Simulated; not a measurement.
**Stack of 1T-BiTeI under Bi2Te3 quintuple layer, unshifted in a perpendicular field**

What dipole does a perpendicular field induce in the stack of 1T-BiTeI under Bi2Te3 quintuple layer, unshifted, and does the gap follow? A positive field points along +c.

Main program and level: unnamed code; plane-wave DFT, PBE-D3(BJ), built-in PAW, in the first sound run; inputs show where later runs differ.

This is a report of a sequence of runs, with most program output left out.

**1. Starting point**

The cell holds 8 atoms: 1 I, 3 Bi and 4 Te. Its edges and angles: a = 4.409 Å, b = 4.409 Å, c = 58.426 Å, α = 90.0°, β = 90.0°, γ = 120.0°. Regions: layer 1: 1T-BiTeI, 3 atoms (1 I, 1 Bi and 1 Te); layer 2: Bi2Te3 quintuple layer, 5 atoms (3 Te and 2 Bi). Vacuum lies along c.

**2. Relaxation**

The starting cell is a guess, so the in-plane lattice and the atoms are relaxed first, with the slab cut off from its images along the normal.

input.yaml reads:

```yaml
crystal:
  lattice:
    - [4.408625, 0.0, 0.0]
    - [-2.2043125, 3.8179812458, 0.0]
    - [0.0, 0.0, 58.4256481363]
  atoms:
    - { symbol: I, position: [0.6666666667, 0.3333333333, 0.3825374765] }
    - { symbol: Bi, position: [0.0, 0.0, 0.4113786212] }
    - { symbol: Te, position: [0.3333333333, 0.6666666667, 0.4377469305] }
    - { symbol: Te, position: [0.3333333333, 0.6666666667, 0.4942289741] }
    - { symbol: Bi, position: [0.6666666667, 0.3333333333, 0.5224699958] }
    - { symbol: Te, position: [0.0, 0.0, 0.5558457488] }
    - { symbol: Bi, position: [0.3333333333, 0.6666666667, 0.5892215018] }
    - { symbol: Te, position: [0.6666666667, 0.3333333333, 0.6174625235] }
  periodic: [true, true, false]
kpoints:
  mp_grid: { grid: [12, 12, 1] }
hamiltonian:
  xc: pbe
  dispersion: d3bj
scf:
  occupations: { method: fermi_dirac, width: 0.05 }
  convergence: { dr2_threshold: 1.0e-09 }
relax:
  f_tol: 0.004
  max_steps: 90
  cell: {}
output:
  write_potential: true
  write_density: true
  volumetric_format: npy
```

Run with:

```sh
$ dft run input.yaml --threads 4 --pin off --max-ram 12288MiB --backend cpu --events-out ev --progress --plain --runs-dir out
```

Wall time 8.1 min (4 threads of Arm Neoverse V1, shared host); peak memory 2.3 GiB.

The steps of the relaxation:

```
step  energy less that of the first step (eV)  largest force component (eV/Å)  volume (Å³)
   1                                   0.0000                          1.7325       983.42
   2                                  -0.3010                          0.7109       990.47
   3                                  -0.4568                          0.4674       977.38
   4                                  -0.5571                          0.2152       968.32
   5                                  -0.6065                          0.0516       957.39
   6                                  -0.6065                          0.2331       959.59
   7                                  -0.6165                          0.0030       953.74
  8*                                  -0.6151                          0.0030       953.74
```

Relaxation steps marked * repeat the geometry before them on a plane-wave basis chosen anew for their cell, so energy and pressure can jump there.

Forces are held to the 6 operations that the run works with; a distortion that breaks them can't arise in this run.

```
cell as run  before  after  change
      a (Å)   4.409  4.342  -1.5 %
      b (Å)   4.409  4.342  -1.5 %
```

The atoms that moved most (Å, along periodic axes as changes of fractional coordinates times the final cell, across vacuum about the mean position):

```
atom     dx     dy      dz  length
  I1  0.000  0.000  -0.943   0.943
 Te8  0.000  0.000   0.563   0.563
 Bi2  0.000  0.000  -0.545   0.545
 Bi7  0.000  0.000   0.469   0.469
 Te6  0.000  0.000   0.367   0.367
 Te3  0.000  0.000  -0.349   0.349
 Bi5  0.000  0.000   0.269   0.269
 Te4  0.000  0.000   0.170   0.170
```

The lattice constant a goes from 4.409 to 4.342 Å.

**3. Single point, field 0**

A sawtooth potential applies the field, turning back in the middle of the vacuum. With the dipole correction the typed value is the field outside the slab. The induced dipole is small, so the SCF threshold is tight.

The cell differs from the one that the last finished run ended in (c 58.426 → 33.232 Å).

input.yaml reads:

```yaml
crystal:
  lattice:
    - [4.341584634, 0.0, 0.0]
    - [-2.170792317, 3.7599225857, 0.0]
    - [0.0, 0.0, 33.2319260141]
  atoms:
    - { symbol: I, position: [0.6666666667, 0.3333333333, 0.2708239058] }
    - { symbol: Bi, position: [0.0, 0.0, 0.3335246728] }
    - { symbol: Te, position: [0.3333333333, 0.6666666667, 0.3857748061] }
    - { symbol: Te, position: [0.3333333333, 0.6666666667, 0.500688333] }
    - { symbol: Bi, position: [0.6666666667, 0.3333333333, 0.5533120185] }
    - { symbol: Te, position: [0.0, 0.0, 0.6149423731] }
    - { symbol: Bi, position: [0.3333333333, 0.6666666667, 0.6767069602] }
    - { symbol: Te, position: [0.6666666667, 0.3333333333, 0.7291760942] }
kpoints:
  mp_grid: { grid: [12, 12, 1] }
  band_path:
    path: [[0, 0, 0], [0.5, 0, 0], [0.33333333, 0.33333333, 0], [0, 0, 0]]
    npoints: 16
hamiltonian:
  xc: pbe
  dispersion: d3bj
scf:
  occupations: { method: fermi_dirac, width: 0.02585 }
  convergence: { dr2_threshold: 1.0e-10 }
efield:
  axis: 3
  dipole_correction: true
  ramp_position: 0.97
  ramp_width: 0.06
  amplitude: 0
output:
  dos: { projected: true, e_range: [-6, 5] }
  bader: true
  write_potential: true
  write_density: true
  volumetric_format: npy
  elf: true
```

Wall time 85 s (4 threads); peak memory 2 GiB.

This step gave:

```
dipole along the normal            : 0.03088 e·Å
gap along the path                 : 0.9200 eV
smallest direct gap along the path : 1.066 eV
step between the vacuum levels     : -0.3423 eV
ionisation energy, upper face      : 5.191 eV
electron affinity, upper face      : 4.271 eV
ionisation energy, lower face      : 5.533 eV
gap, the smaller of path and mesh  : 0.9200 eV
```

Running mean over a fixed 2.5 Å (it still follows the layers) of the planar mean; the ramp of the sawtooth is left out. Electron's electrostatic potential energy less the Fermi level against z:

```
z (Å)  electron's electrostatic potential energy less the Fermi level (eV)
    4                                                                 5.04
    5                                                                 5.04
    6                                                                 5.01
    7                                                                 4.33
    8                                                                 2.08
    9                                                               -0.264
   10                                                                -3.83
   11                                                                -5.79
   12                                                                -4.63
   13                                                               -0.309
   14                                                                 2.28
   15                                                                 2.63
   16                                                                 1.20
   17                                                                -2.62
   18                                                                -5.79
   19                                                                -5.24
   20                                                                -1.54
   21                                                                -1.91
   22                                                                -5.51
   23                                                                -5.62
   24                                                                -2.01
   25                                                                 1.61
   26                                                                 3.42
   27                                                                 4.61
   28                                                                 4.69
   29                                                                 4.70
```

The density of states has structure finer than the step of the table below, so its rows give means over 0.2 eV, whole bins alone (the curve runs from -6 to 2.41 eV). Peaks (eV: height): -3.99: 12.8, -1.40: 15.8, -1.23: 14.8, 1.17: 17.6, 1.31: 13.1, 1.53: 14.6, 1.72: 14.8.

Density of states against energy, zero at the Fermi level of the run, which the smearing sets inside the gap; means over each step:

```
energy (eV)  density of states (states/eV a cell)
       -5.4                                     0
       -5.2                                 0.159
       -5.0                                  1.87
       -4.8                                  2.60
       -4.6                                  3.82
       -4.4                                  4.57
       -4.2                                  3.84
       -4.0                                  6.51
       -3.8                                  6.85
       -3.6                                  7.43
       -3.4                                  8.02
       -3.2                                  8.70
       -3.0                                  7.25
       -2.8                                  7.39
       -2.6                                  7.19
       -2.4                                  6.08
       -2.2                                  9.35
       -2.0                                  6.70
       -1.8                                  8.48
       -1.6                                  8.77
       -1.4                                  8.91
       -1.2                                  10.3
       -1.0                                  8.51
       -0.8                                  3.90
       -0.6                                  2.05
       -0.4                                 0.146
       -0.2                                     0
        0.0                                     0
        0.2                                     0
        0.4                                0.0239
        0.6                                 0.318
        0.8                                  1.27
        1.0                                  3.91
        1.2                                  8.65
        1.4                                  8.12
        1.6                                  9.73
        1.8                                  8.91
        2.0                                  4.79
        2.2                                  7.01
```

Projected DOS per atom over height of the atomic layer and energy from the Fermi level. Layers: I Bi Te Te Bi Te Bi Te from below.

Ten even steps from '_' (0.00 states/eV) to '@' (2.94 states/eV), each cell a mean:
```
::@@**__....::__
..**--::::__--::
..++::==++__++==
__::__::++__==--
________________
________________
________________
________________
____..--__==__==
==..++++__##__++
##..##==..==__==
##__++::..::..--
**..==--::..::==
--....==::::--==
==--::----------
==--::--::::::::
::--::::::--::::
::::::__..::..__
......__..::..__
________....____
________________
________________
```
Columns: height of the atomic layer (Å) from 9 to 24.2 (not evenly spaced); rows upwards: energy from the Fermi level (eV) from -5.96 to 2.41.

Electronic bands along the path, in eV, zero at the Fermi level of the run, which the smearing sets inside the gap:

```
  point  band 60  band 61  band 62  band 63  band 64  band 65  band 66  band 67
      Γ    -1.25    -0.94    -0.94    -0.64     0.43     0.76     0.95     0.95
halfway    -1.42    -1.23    -0.98    -0.72     0.84     1.36     1.48     1.79
      M    -1.66    -1.62    -1.20    -1.19     0.86     1.34     1.57     1.64
halfway    -1.72    -1.42    -1.20    -1.05     1.27     1.43     1.70     2.01
      K    -1.88    -1.47    -1.14    -1.07     1.20     1.75     1.79     2.05
halfway    -1.34    -1.08    -0.92    -0.79     1.13     1.47     1.57     1.72
      Γ    -1.25    -0.94    -0.94    -0.64     0.43     0.76     0.95     0.95
```

Electrostatic potential energy in the ca plane at fractional y = 0.333, with atoms of I and Bi and Te within 0.2 Å of it. With pseudopotentials it is smooth inside the atoms' cores, unlike the true potential.

Ten even steps from '0' (-31 eV) to '9' (7 eV), each cell a mean:
```
99999999999987678998889999999999999988766788
99999999999853335899999999999999999987300268
99999999999736863689999999999999999984000037
99999999999648994689999999999999999973000027
99999999999736864699999999999999999985000037
99999999999864346899999999999999999987411368
99999999999988788998889999999999999988777789
99999999999999999988888888899999998888888999
99999999999999999887778878899999988788999999
99999999999999999887778878899999988888999999
99999999999999999988888888999999998888888899
```
Columns run along c (16.0 Å, from fractional 0.12 to 0.60 of the cell; values clipped at the 3rd and 97th percentile), rows up along a (4.3 Å). Atoms in or near the plane, at fractional coordinates: I at (0.27, 0.67), Bi at (0.55, 0.67).

Valence density in the ca plane at fractional y = 0.333, with atoms of I and Bi and Te within 0.2 Å of it. It is the smooth field of the valence electrons, not physical close to the nuclei.

Ten steps, logarithmic in the rise over the least value, from '0' (0 e/Å³) to '9' (17 e/Å³), each cell a mean:
```
00000000000000000122221110111110000000001111
00000000000000001345432100000000000000000113
00000000000000012479853100000000000000000124
00000000000000012589963100000000000000000125
00000000000000012478742100000000000000000124
00000000000000001234432100000000000000000112
00000000000000000122211111111110000000001111
00000000000000000001111111111111100000111111
00000000000000000000000112222221100000112211
00000000000000000000000112222221100000112111
00000000000000000011111111111111000000011111
```
Columns run along c (16.0 Å, from fractional 0.06 to 0.54 of the cell), rows up along a (4.3 Å). Atoms in or near the plane, at fractional coordinates: I at (0.27, 0.67).

ELF in the ca plane at fractional y = 0.333, with atoms of I and Bi and Te within 0.2 Å of it. It is the smooth field of the valence electrons, not physical close to the nuclei.

Ten even steps from '0' (0.00) to '9' (0.77), each cell a mean:
```
00000000000001368999986322234555420002456544
00000000000013589987788521111221100000122334
00000000000013799853468731000000000000001245
00000000000014799734368841000000000000001245
00000000000013699863478730000000000000001245
00000000000012589987888521112222100001223344
00000000000001368999985222235666520003566654
00000000000000023566532233457888751015788765
00000000000000000001111344467888862026888775
00000000000000000011111344467888862026888875
00000000000000124677642233456788741015788764
```
Columns run along c (16.0 Å, from fractional 0.06 to 0.54 of the cell), rows up along a (4.3 Å). Atoms in or near the plane, at fractional coordinates: I at (0.27, 0.67).

The gap is 0.92 eV, with the valence edge 5.19 eV and the conduction edge 4.27 eV under the upper vacuum level. Spin-orbit coupling, left out in this run, matters for the bands of elements this heavy.

**4. Atoms held, field 0.1 V/Å**

Changes to input.yaml since step 3:

```diff
@@ -30,6 +30,4 @@
   ramp_width: 0.06
-  amplitude: 0
+  amplitude: 0.1
 output:
-  dos: { projected: true, e_range: [-6, 5] }
-  bader: true
   write_potential: true
@@ -37,2 +35 @@
   volumetric_format: npy
-  elf: true
```

Run time: 74 s. Hardware: 4 threads; peak memory 1.8 GiB.

The dipole is 0.179 e·Å, 0.149 e·Å from its value without field, and the gap 0.955 eV.

**5. Atoms held, field -0.1 V/Å**

Changes to input.yaml since step 4:

```diff
@@ -30,3 +30,3 @@
   ramp_width: 0.06
-  amplitude: 0.1
+  amplitude: -0.1
 output:
```

It took 76 s on 4 threads; peak memory 1.8 GiB.

The dipole is -0.118 e·Å, -0.149 e·Å from its value without field, and the gap 0.877 eV.

**6. Single point, field 0.5 V/Å**

Changes to input.yaml since step 5:

```diff
@@ -30,3 +30,3 @@
   ramp_width: 0.06
-  amplitude: -0.1
+  amplitude: 0.5
 output:
```

Wall time 80 s (4 threads); peak memory 1.8 GiB; 5.3 min of CPU time.

The dipole is 0.774 e·Å, 0.743 e·Å from its value without field, and the gap 0.835 eV.

**7. Single point, field -0.3 V/Å**

Changes to input.yaml since step 6:

```diff
@@ -30,4 +30,6 @@
   ramp_width: 0.06
-  amplitude: 0.5
+  amplitude: -0.3
 output:
+  dos: { projected: true, e_range: [-6, 5] }
+  bader: true
   write_potential: true
@@ -35 +37,2 @@
   volumetric_format: npy
+  elf: true
```

It took 89 s on 4 threads; peak memory 2 GiB.

The dipole is -0.416 e·Å, -0.446 e·Å from its value without field, and the gap 0.770 eV.

**8. Response, atoms held**

This step: plane-wave DFT, PBE-D3(BJ), built-in PAW; response to a field along the normal, atoms held.

The dipoles give the slope, and the difference of two potentials shows where the field is screened.

This step gave:

| Quantity | Value |
| --- | --- |
| equivalent conductor thickness p/(ε₀AE) | 16.47 Å |
| distance between the outer atoms | 15.23 Å |

The dipole of the cell by applied field:

```
applied field (V/Å)  dipole of the cell (e·Å)
             -0.300                    -0.416
             -0.100                    -0.118
              0.000                    0.0309
              0.100                     0.179
              0.500                     0.774
```

Local field over the applied field, running mean. From the potentials at -0.1 and 0.1 V/Å; running mean over 2.5 Å. Local field over applied field against z:

```
z (Å)  local field over applied field
  4.5                           0.999
  5.0                           0.996
  5.5                           0.987
  6.0                           0.962
  6.5                           0.903
  7.0                           0.788
  7.5                           0.631
  8.0                           0.455
  8.5                           0.289
  9.0                           0.157
  9.5                          0.0859
 10.0                          0.0570
 10.5                          0.0406
 11.0                          0.0282
 11.5                          0.0206
 12.0                          0.0180
 12.5                          0.0383
 13.0                           0.103
 13.5                           0.199
 14.0                           0.288
 14.5                           0.338
 15.0                           0.335
 15.5                           0.279
 16.0                           0.189
 16.5                          0.0942
 17.0                          0.0303
 17.5                         0.00936
 18.0                         0.00976
 18.5                          0.0157
 19.0                          0.0226
 19.5                          0.0257
 20.0                          0.0228
 20.5                          0.0210
 21.0                          0.0242
 21.5                          0.0277
 22.0                          0.0242
 22.5                          0.0176
 23.0                          0.0148
 23.5                          0.0257
 24.0                          0.0725
 24.5                           0.180
 25.0                           0.337
 25.5                           0.512
 26.0                           0.684
 26.5                           0.828
 27.0                           0.922
 27.5                           0.969
 28.0                           0.988
 28.5                           0.996
```

Electrons, planar mean, per unit field. The induced electron density by z:

```
z (Å)  induced electron density (e/Å³ per V/Å)
    5                                   1.8e-5
    6                                   1.8e-4
    7                                  0.00127
    8                                  0.00334
    9                                   8.1e-4
   10                                  -3.3e-4
   11                                   5.1e-4
   12                                  -2.5e-4
   13                                  -7.9e-4
   14                                 -0.00209
   15                                   9.3e-4
   16                                  0.00144
   17                                   2.5e-4
   18                                  -4.8e-4
   19                                   2.3e-5
   20                                   2.1e-4
   21                                  -2.1e-4
   22                                  -2.0e-5
   23                                   4.1e-4
   24                                  -5.0e-4
   25                                 -0.00241
   26                                 -0.00207
   27                                  -3.9e-4
   28                                  -5.4e-5
```

The smaller of the gaps on the path and on the k-mesh, counted as 0 under 0.03 eV. The gap by applied field:

```
applied field (V/Å)  gap (eV)
             -0.300     0.770
             -0.100     0.877
              0.000      0.92
              0.100     0.955
              0.500     0.835
```

By hand: between -0.1 and 0.1 V/Å the dipole changes by 0.2972 e·Å, a slope of 1.486 e·Å²/V. A perfect conductor of thickness t has p = ε₀AEt, so t = 180.95 × 1.486 / 16.324 = 16.47 Å (e/ε₀ = 180.95 V·Å, A in Å²).

The induced dipole is that of a conductor 16.47 Å thick.

(Continued in part 2 of 2.)

[Logs are printed without paths, hosts, clocks, repeated set-up lines and the standing remarks that a program may print on its own settings, such as how far it seeks lower states.]

[Hosts, paths, dates, database ids (printed as entryN), source tags and the programs' standing remarks are cut or masked in the printed files.]

[Maps of the electrostatic potential energy from the program leave out the sawtooth potential of an applied field or a dipole correction, so their vacuum need not be flat; planar profiles and work functions include it.]

[The density of states shown here was stored with 400 of the rows of the run's finer table, so its peaks can read low, often by over a quarter, or be missed, and its means over a window can be off by a tenth or more.]
